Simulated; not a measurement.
**CuCl (model cell, started as CsCl type): phonon inputs changed**

Wanted: the effect of changed and faulty phonon settings on CuCl (model cell, started as CsCl type).

Main program and level: unnamed code; DFT PBEsol, scalar-relativistic, plane waves, PAW; PAW set soft_1.

The structure was built from a prototype and need not be the compound's stable phase.

**1. Set-up**

Symmetry: Pm-3m, No. 221, cubic system. The conventional cell has a = 3.115 Å, b = 3.115 Å, c = 3.115 Å, α = 90.00°, β = 90.00°, γ = 90.00°. Cu has 8 Cl at 2.70 Å nearest. Cl has 8 Cu at 2.70 Å nearest. Farther neighbours and most contacts between anions are not listed.

As a file:

```cif
data_structure
_symmetry_space_group_name_H-M 'Pm-3m'
_symmetry_Int_Tables_number 221
_cell_length_a 3.1145
_cell_length_b 3.1145
_cell_length_c 3.1145
_cell_angle_alpha 90.000
_cell_angle_beta 90.000
_cell_angle_gamma 90.000
_cell_volume 30.21
loop_
_atom_site_label
_atom_site_type_symbol
_atom_site_symmetry_multiplicity
_atom_site_Wyckoff_symbol
_atom_site_fract_x
_atom_site_fract_y
_atom_site_fract_z
_atom_site_occupancy
Cu1 Cu 1 a 0.00000 0.00000 0.00000 1
Cl1 Cl 1 b 0.50000 0.50000 0.50000 1
```

**2. Linear response at the zone centre**

The cell comes from relaxations at this level that are not shown. The zone centre comes first: it holds the modes that light can see, as far as symmetry allows. No field response is asked, since the mesh shows no gap.

input.yaml

```yaml
crystal:
  lattice:
    - [3.1145249503, 0.0, 0.0]
    - [0.0, 3.1145249503, 0.0]
    - [0.0, 0.0, 3.1145249503]
  atoms:
    - { symbol: Cu, position: [0.0, 0.0, 0.0] }
    - { symbol: Cl, position: [0.5, 0.5, 0.5] }
kpoints:
  mp_grid: { grid: [16, 16, 16] }
hamiltonian:
  xc: pbesol
  pseudopotentials: { kind: paw, paw: { folder: soft_1 }, xc_functional: pbe }
scf:
  occupations: { method: methfessel_paxton, width: 0.2 }
output:
  eigenvalues: true
phonons:
  method: dfpt
```

On the command line:

```bash
$ dft run input.yaml --threads 4 --pin off --max-ram 10240MiB --backend cpu --events-out ev --progress --plain --runs-dir out
```

Numbers of over 12 decimals in the logs are rounded to 6 here.

The log of the run:

```text
Engine: dft, aarch64-unknown-linux-gnu
Pseudopotentials: kind: paw
Pseudopotential: Cu, paw, valence charge 19, recommended cutoff 420 eV (normal), soft_1/Cu.paw
Pseudopotential: Cl, paw, valence charge 7, recommended cutoff 420 eV (normal), soft_1/Cl.paw
Functional definition: PBEsol
  exchange = pbesol_x
  correlation = pbesol_c
Crystal: 2 atoms, lattice volume = 30.212 Å³
Basis set: ecut = 420 eV, 619 PW (Γ), exchange–correlation on 48×48×48 points (8 copies of the dense FFT grid, shifted against one another)
Bands: 17, of which v1, the nominal top of the filled ones, is band 13 counted from 1 (12 counted from 0)
Symmetry: 48 space group operations
k-points: 405 of 4096 (irreducible under 8 space group operations, time reversal used)
Non-local potential: Cu, projectors of the file, l = 0: 3, l = 1: 2, l = 2: 3, l = 3: 1
Non-local potential: Cl, projectors of the file, l = 0: 2, l = 1: 2, l = 2: 1
PAW form: soft (Blöchl's): semilocal exchange-correlation on the pseudo side does not see the compensation charge
PAW frozen core: Cu, regenerated for the run's functional, and the local potential with it (the file was generated under x = pbe(κ = 0.804, μ = 0.219515), c = pbe(β = 0.066725))
PAW frozen core: Cl, regenerated for the run's functional, and the local potential with it (the file was generated under x = pbe(κ = 0.804, μ = 0.219515), c = pbe(β = 0.066725))
PAW one-centre angular grid: Cu, 590 points (default); XC on 64 Gauss nodes
PAW one-centre angular grid: Cl, 110 points (default); XC on 64 Gauss nodes
Initial density: superposition of atomic densities (chi_scale 0.1, normalization cell, long waves kept (reshape's long-wave potential 0.00 eV rms))
Initial wavefunctions: pseudopotential atomic-orbital guess
Functional: x = pbesol(κ = 0.804, μ = 0.123457), c = pbesol(β = 0.046)
SCF iter   1: F=—  HF=-7650.209945 eV  |F-HF|=—  |Δ(HF+E_count)|=         —  Δρ=1.08e-1  dr2=2.93e0  ethr=3.10e-3  ⟨swp⟩=5.3  Hψ=32525  notcnv=0
preconditioner: auto → none  [insulator: Δε(μ)=0.307 eV  Ē_g=11.585 eV  σ=0.200 eV  W_gap=0.60  n_scr=6 (ndim 8)  ℏωp=28.7 eV  f_vac=0.000  D(μ)=0.20/eV (n_scr^D=0)  ε∞_Penn≈7.1]
SCF iter   2: F=—  HF=-7650.553846 eV  |F-HF|=—  |Δ(HF+E_count)|=   3.44e-1  S|Δr|=    0.00e0  Δρ=1.93e-1  dr2=6.76e0  ethr=3.10e-3  ⟨swp⟩=3.2  Hψ=18788  notcnv=0  recentre
SCF iter   3: F=—  HF=-7649.503756 eV  |F-HF|=—  |Δ(HF+E_count)|=    1.05e0  S|Δr|=    0.00e0  Δρ=2.90e-2  dr2=2.27e-1  ethr=3.10e-3  ⟨swp⟩=2.3  Hψ=16983  notcnv=0
SCF iter   4: F=—  HF=-7649.468160 eV  |F-HF|=—  |Δ(HF+E_count)|=   3.56e-2  S|Δr|=    0.00e0  Δρ=1.33e-2  dr2=2.02e-2  ethr=8.72e-4  ⟨swp⟩=2.0  Hψ=13122  notcnv=0
SCF iter   5: F=—  HF=-7649.477648 eV  |F-HF|=—  |Δ(HF+E_count)|=   9.49e-3  S|Δr|=    0.00e0  Δρ=2.00e-3  dr2=1.96e-4  ethr=7.77e-5  ⟨swp⟩=2.0  Hψ=11359  notcnv=0
SCF iter   6: F=—  HF=-7649.478555 eV  |F-HF|=—  |Δ(HF+E_count)|=   9.07e-4  S|Δr|=    0.00e0  Δρ=3.00e-4  dr2=4.93e-6  ethr=7.56e-7  ⟨swp⟩=2.0  Hψ=12151  notcnv=0
SCF iter   7: F=—  HF=-7649.478579 eV  |F-HF|=—  |Δ(HF+E_count)|=   2.40e-5  S|Δr|=    0.00e0  Δρ=9.68e-5  dr2=2.28e-6  ethr=1.90e-8  ⟨swp⟩=2.0  Hψ=12151  notcnv=0
SCF iter   8: F=—  HF=-7649.478578 eV  |F-HF|=—  |Δ(HF+E_count)|=   6.21e-7  S|Δr|=    0.00e0  Δρ=5.54e-5  dr2=6.26e-7  ethr=8.77e-9  ⟨swp⟩=2.2  Hψ=8142  notcnv=0
SCF iter   9: F=—  HF=-7649.478578 eV  |F-HF|=—  |Δ(HF+E_count)|=   1.20e-7  S|Δr|=    0.00e0  Δρ=5.43e-6  dr2=5.37e-9  ethr=2.41e-9  ⟨swp⟩=2.0  Hψ=8768  notcnv=0
SCF iter  10: F=—  HF=-7649.478578 eV  |F-HF|=—  |Δ(HF+E_count)|=  5.68e-10  S|Δr|=    0.00e0  Δρ=4.37e-7  dr2=3.58e-11  ethr=2.07e-11  ⟨swp⟩=2.3  Hψ=9561  notcnv=0
SCF iter  11: F=-7649.478578 eV  HF=-7649.478578 eV  |F-HF|=9.09e-13  |Δ(HF+E_count)|=  3.64e-12  S|Δr|=    0.00e0  Δρ=3.23e-8  dr2=3.51e-13  ethr=1.00e-12  ⟨swp⟩=5.8  Hψ=29149  notcnv=0
SCF 1 converged in 11 iterations: F = -7649.478578 eV  dr2 = 3.51e-13
  greatest PAW one-centre occupation: 1.000 electrons in one spin orbital (limit 2), on the Cu atom at site 0 (counted from 0), in its partial waves of l = 0
DFPT response loops at Γ: preconditioner auto → Kerker (q_TF=auto, 2.661 Å⁻¹) (partly filled bands, converged f_vac=0.000); β = 1.00, the filter's whole step (`scf.mixing.beta` (0.50) is not read by the response loops under this deck's `scf.mixing.preconditioner`; to damp them name `kerker` or `kerker_dos`, under which they read `scf.mixing.beta`, and type it under 1.00, their step now; both keys bind the ground state too); Broyden in place of MSR1
SCF converged after 11 iterations
Stability not checked: this state was not tested for a lower state beside it, because cold or Methfessel-Paxton smearing, or corrected tetrahedra, fill the levels in a way that the test cannot read (fill_not_monotonic; see scf.lower_state_search)
Free energy (F): -7649.478578 eV
Harris-Foulkes:  -7649.478578 eV  (|F-HF|=9.09e-13)
Internal energy: -7649.486757 eV  (E = F + TS)
E sigma→0 (E₀):  -7649.480623 eV
Entropy (-TS):   0.008179 eV (4.090 meV/atom)
Fermi energy:    10.454871 eV
Step filling:    the computed levels leave a gap of 0.0000 eV = 0.0 smearing widths at the electron count; against every level under it full and every level over it empty, smearing changes F+E_penalty+E_count by +3.723 meV and its σ→0 estimate by +1.678 meV
--- Per-component energies (eV) ---
  E_band       = -429.267690
  E_kinetic    = 411.491956
  E_local      = -5615.993489  (includes V_loc(G=0)·N_el)
  E_nonlocal   = 942.265356
  E_hartree    = 2398.672611
  E_xc         = -172.274885
  E_vxc        = -201.428047  (∫ρ·V_xc dr)
  E_paw        = -2431.642750  (= ΣΔE_a)
  E_vpaw       = -762.949920  (= ΣTr[D̂ρ^β])
  E_aug_tail   = 0.001192  (compensation charges beyond the density's cutoff)
  E_ewald      = -3182.291383
  E_core_change = 0.284635  (= ΣΔE_core)
  E_smearing   = 0.008179  (= −TS)
  E_closure    = -0.000000  (closes the sum)
  Σ components = -7649.478578   (vs F -7649.478578, Δ=0.00e0)
--- Band table (eV; the first three rows and the last of 405) ---
  k-point 0: bands = [... 9 lower, 8.3932, 9.3585, 9.3585, 9.3585, 10.4143, 18.0497, 18.0497, 24.4468]
  k-point 1: bands = [... 9 lower, 8.5301, 9.3606, 9.3983, 9.3983, 10.6961, 18.0673, 18.1635, 23.9283]
  k-point 2: bands = [... 9 lower, 8.7015, 9.3668, 9.5106, 9.5106, 11.2947, 18.1184, 18.4422, 22.9981]
  k-point 404: bands = [... 9 lower, 9.6339, 10.3570, 10.3570, 10.3570, 13.2195, 13.2195, 13.2195, 16.2056]
--- Phonons (Γ-DFPT): 2 representative perturbations + reference, on 405 of 4096 k-points (Σ response iterations 6) ---
  k mesh reduced under 8 symmetry operations, with k and −k counted as one. Each operation leaves every solved perturbation unchanged. A smaller set is not used because it would not reduce the number of displacements times k-points to solve
  ASR residual: 3.482e-5 → 0.000e0 eV/Å²; symmetrization residual: 8.603e-7 eV/Å²
  ASR residual per site (eV/Å²): 3.48e-5 2.00e-5
  Γ frequencies (cm⁻¹): -82.45 -82.45 -82.45 0.00 0.00 0.00
  non-analytic LO–TO correction: not included (Born effective charges unavailable; polar crystals: no LO–TO splitting at Γ)
```

Wall time 16 s (4 threads of Arm Neoverse V1, shared host); peak memory 0.85 GiB; 59 s of CPU time.

This step gave:

```
volume per atom                                         : 15.11 Å³
gap on the k-mesh                                       : 0 eV
sum-rule residual before enforcement                    : 3.48e-5 eV/Å²
point group                                             : m-3m
highest optical mode at the zone centre (no LO-TO term) : -82.45 cm⁻¹
lowest optical zone-centre mode                         : -82.45 cm⁻¹
```

Patterns of degenerate modes are one choice out of their space. The modes at Γ (shares of kinetic energy by element, %) (negative means imaginary):

```
mode  frequency (cm⁻¹)  symmetry  Cu %  Cl %
   1             -82.5       T1u    36    64
   2             -82.5       T1u    36    64
   3             -82.5       T1u    36    64
   4               0.0  acoustic    64    36
   5               0.0  acoustic    64    36
   6               0.0  acoustic    64    36
```

Displacements in mode 2 (-82.5 cm⁻¹), the largest set to 1:
```
Cu1  0.00  0.00 -0.56
Cl2  0.00  0.00  1.00
```

Before it was imposed, the acoustic sum rule was missed by 3.5e-5 eV/Å². Small misses are needed for a sound result but don't prove that mesh and cutoff are converged. The lowest optical mode is imaginary, 82.5i cm⁻¹, so the energy falls along it.

**3. The dispersion**

Stability and thermal properties need the whole zone. Linear response on a 4×4×4 q mesh gives force constants as far as a supercell of that size would.

Changes to input.yaml since step 2:

```diff
@@ -19 +19,8 @@
   method: dfpt
+  qmesh: [4, 4, 4]
+  temperatures: { t_max: 1000, t_step: 50 }
+  qpath:
+    path:
+      - [[0.0, 0.0, 0.0], [0.0, 0.5, 0.0], [0.5, 0.5, 0.0], [0.0, 0.0, 0.0], [0.5, 0.5, 0.5], [0.0, 0.5, 0.0]]
+      - [[0.5, 0.5, 0.5], [0.5, 0.5, 0.0]]
+    npoints: 10
```

The log of the run:

```text
[...]
Crystal: 2 atoms, lattice volume = 30.212 Å³
Basis set: ecut = 420 eV, 619 PW (Γ), exchange–correlation on 48×48×48 points (8 copies of the dense FFT grid, shifted against one another)
Bands: 17, of which v1, the nominal top of the filled ones, is band 13 counted from 1 (12 counted from 0)
Symmetry: 48 space group operations
k-points: 165 of 4096
[...]
SCF iter   1: F=—  HF=-7650.209944 eV  |F-HF|=—  |Δ(HF+E_count)|=         —  Δρ=1.08e-1  dr2=2.93e0  ethr=3.10e-3  ⟨swp⟩=5.3  Hψ=13221  notcnv=0
[...]
SCF iter  11: F=-7649.478578 eV  HF=-7649.478578 eV  |F-HF|=2.73e-12  |Δ(HF+E_count)|=  4.55e-12  S|Δr|=    0.00e0  Δρ=3.27e-8  dr2=3.60e-13  ethr=1.00e-12  ⟨swp⟩=5.8  Hψ=11827  notcnv=0
SCF 1 converged in 11 iterations: F = -7649.478578 eV  dr2 = 3.60e-13
[...]
iter 1 solved again at ethr=6.77e-7 eV; its pass at ethr=3.10e-3 eV (dr2=1.76e-4 eV) is discarded
SCF iter   1: F=—  HF=-7649.478579 eV  |F-HF|=—  |Δ(HF+E_count)|=         —  Δρ=2.09e-6  dr2=8.21e-10  ethr=6.77e-7  ⟨swp⟩=3.6  Hψ=21237  notcnv=0
eigensolver tolerance schedule: the retry pair's looser diagonalisation over-reported the residual by 214442.05 of it (diagonalisation noise at an unbounded share of the residual, at the tolerance the schedule requests for it); recorded, not acted on — ethr = c·dr2/N_el stays at c = 1.0e-1
[...]
SCF iter   2: F=—  HF=-7649.478578 eV  |F-HF|=—  |Δ(HF+E_count)|=   5.99e-7  S|Δr|=    0.00e0  Δρ=2.06e-6  dr2=7.40e-10  ethr=3.16e-12  ⟨swp⟩=3.3  Hψ=6645  notcnv=0
[...]
SCF iter   6: F=-7649.478578 eV  HF=-7649.478578 eV  |F-HF|=5.46e-12  |Δ(HF+E_count)|=  7.28e-12  S|Δr|=    0.00e0  Δρ=1.31e-7  dr2=3.48e-12  ethr=1.00e-12  ⟨swp⟩=1.1  Hψ=6289  notcnv=0
SCF 2 converged in 6 iterations: F = -7649.478578 eV  dr2 = 3.48e-12
phonons: the bands overlap, so this run is a metal and interpolates without the dipole-dipole term. If the crystal is really an insulator or semiconductor, its LO-TO splitting is missing
NSCF: frozen V_eff on 165 k-points
WARN: eigensolver did not converge (k=134): 1 band(s) unlocked after 20 sweeps at ethr=1.14e-12 eV (storage-precision floor; scheduled 1.00e-12 eV) (lowest unlocked band 16, counted from 0; max residual 1.90e-6 eV among the unlocked bands, 1.90e-6 eV over every band; other slots of this pass that fall short are told together in one closing line; warning suppressed until the next SCF loop or pass starts)
[...]
DFPT response loops at q = (0, 0, 0) (fractional): preconditioner auto → Kerker (q_TF=auto, 2.661 Å⁻¹) (partly filled bands, converged f_vac=0.000); β = 1.00, the filter's whole step (`scf.mixing.beta` (0.50) is not read by the response loops under this deck's `scf.mixing.preconditioner`; to damp them name `kerker` or `kerker_dos`, under which they read `scf.mixing.beta`, and type it under 1.00, their step now; both keys bind the ground state too); Broyden in place of MSR1
[...]
SCF converged after 11 iterations
[...]
Free energy (F): -7649.478578 eV
[...]
Internal energy: -7649.486757 eV  (E = F + TS)
E sigma→0 (E₀):  -7649.480623 eV
Entropy (-TS):   0.008179 eV (4.090 meV/atom)
Fermi energy:    10.454871 eV
[...]
--- Band table (eV; the first three rows and the last of 165) ---
  k-point 0: bands = [... 9 lower, 8.3932, 9.3585, 9.3585, 9.3585, 10.4143, 18.0497, 18.0497, 24.4468]
  k-point 1: bands = [... 9 lower, 8.5301, 9.3606, 9.3983, 9.3983, 10.6961, 18.0673, 18.1635, 23.9283]
  k-point 2: bands = [... 9 lower, 8.7015, 9.3668, 9.5106, 9.5106, 11.2947, 18.1184, 18.4422, 22.9981]
  k-point 164: bands = [... 9 lower, 9.6339, 10.3570, 10.3570, 10.3570, 13.2195, 13.2195, 13.2195, 16.2056]
--- Phonons (Γ-DFPT): 2 representative perturbations + reference (Σ response iterations 6) ---
  ASR residual: 2.308e-5 → 0.000e0 eV/Å²; symmetrization residual: 1.816e-7 eV/Å²
  ASR residual per site (eV/Å²): 2.31e-5 2.27e-5
  Γ frequencies (cm⁻¹): -82.45 -82.45 -82.45 0.00 0.00 0.00
--- Phonons (arbitrary-q DFPT): 10 irreducible q on the 4×4×4 mesh ---
  q = [0.0000, 0.0000, 0.0000] (star 1, of the zone-centre solve; hermiticity 6.38e-7, symmetrization 3.03e-12): -82.45 -82.45 -82.45 -0.00 0.00 0.00
  q = [0.0000, 0.0000, 0.2500] (star 6, 4 solved perturbations in 4032 linear systems a pass and spin channel, the states on 1296 of 4096 k-point pairs; hermiticity 1.27e-6, symmetrization 1.03e-12): -124.48 -124.48 -42.81 -42.81 67.37 201.95
[...]
q = [0.0000, 0.2500, -0.5000] (star 12, 6 solved perturbations on 1296 of 4096 k-point pairs; hermiticity 6.55e-7, symmetrization 9.24e-14): -188.49 -59.57 -51.47 13.70 148.20 257.17
[...]
sum rule: each row above includes the acoustic sum rule's correction from the zone centre's row sums; it moved no ω² by more than (0.42 cm⁻¹)²
  mesh force constants: q→R imaginary residual 6.42e-19; ASR residual 2.308e-5 → 0.000e0 eV/Å²; symmetrization residual 1.776e-15 eV/Å²
  interpolated dispersion: 62 rows × 6 modes
  density of states and harmonic sums: on the 20×20×20 q-mesh, interpolated from the force constants of a 4×4×4 supercell (no non-analytic term)
  largest difference from the sums on the solved wave vectors: F 2.14e-2 eV, S 3.36e-5 and C_V 1.21e-5 eV/K
  zero-point energy: 0.024384 eV/cell   skipped modes (ω ≤ 0): 1000, of them read as no rigid motion or as one in doubt: 997 (3.469e0 modes/cell left out, lowest -209.31 cm⁻¹)   left out of the sums: 5.78e-1 of the cell's modes: C_V's classical limit lies that fraction below 3 k_B per atom; for a crystal, a wire or a layer, F and S can be off by more, and a phonons.interpolated_qmesh denser along its periods is the remedy for the sampling
```

Wall time 7.9 min (4 threads); peak memory 2.8 GiB; 31 min of CPU time.

Numbers from this step:

```
sum-rule residual before enforcement                    : 2.31e-5 eV/Å²
lowest frequency on the path                            : -209.3 cm⁻¹
highest frequency on the path or at a solved wavevector : 269.6 cm⁻¹
lowest mode on the q mesh (acoustic modes at Γ apart)   : -209.3 cm⁻¹
```

Frequencies (cm⁻¹) solved at each irreducible wavevector; negative means imaginary. Frequencies by wavevector, by row:

| q in reciprocal lattice units | star | mode 1 | mode 2 | mode 3 | mode 4 | mode 5 | mode 6 |
| --- | --- | --- | --- | --- | --- | --- | --- |
| 0 0 0 | 1 | -82.5 | -82.5 | -82.5 | 0 | 0 | 0 |
| 0 0 0.25 | 6 | -124.5 | -124.5 | -42.8 | -42.8 | 67.4 | 201.9 |
| 0 0 -0.5 | 3 | -167.8 | -167.8 | -43.8 | -43.8 | 74.8 | 269.6 |
| 0 0.25 0.25 | 12 | -156.7 | -55.2 | -52 | 45 | 172.3 | 187.7 |
| 0 0.25 -0.5 | 12 | -188.5 | -59.6 | -51.5 | 13.7 | 148.2 | 257.2 |
| 0 -0.5 -0.5 | 3 | -209.3 | -69.9 | -59.6 | -59.6 | 240.7 | 240.7 |
| 0.25 0.25 0.25 | 8 | -51.2 | -51.2 | -25 | 140.7 | 140.7 | 172.1 |
| 0.25 0.25 -0.5 | 12 | -62.8 | -46.3 | -42 | 88.3 | 125.2 | 242.5 |
| 0.25 -0.5 -0.5 | 6 | -60.1 | -56.9 | -56.9 | -10.4 | 220.4 | 220.4 |
| -0.5 -0.5 -0.5 | 1 | -52.6 | -52.6 | -52.6 | 190.4 | 190.4 | 190.4 |

Symmetry leaves 10 wavevectors to solve. The lowest mode among them, the acoustic zeros apart, lies at q = (0, -0.5, -0.5) and is imaginary, 209.3i cm⁻¹, so the energy falls along it.

(Part 1 of 2 ends here.)

[Logs are printed without paths, hosts, clocks, repeated set-up lines and the standing remarks that a program may print on its own settings, such as how far it seeks lower states.]

[Hosts, paths, dates, database ids (printed as entryN), source tags and the programs' standing remarks are cut or masked in the printed files.]
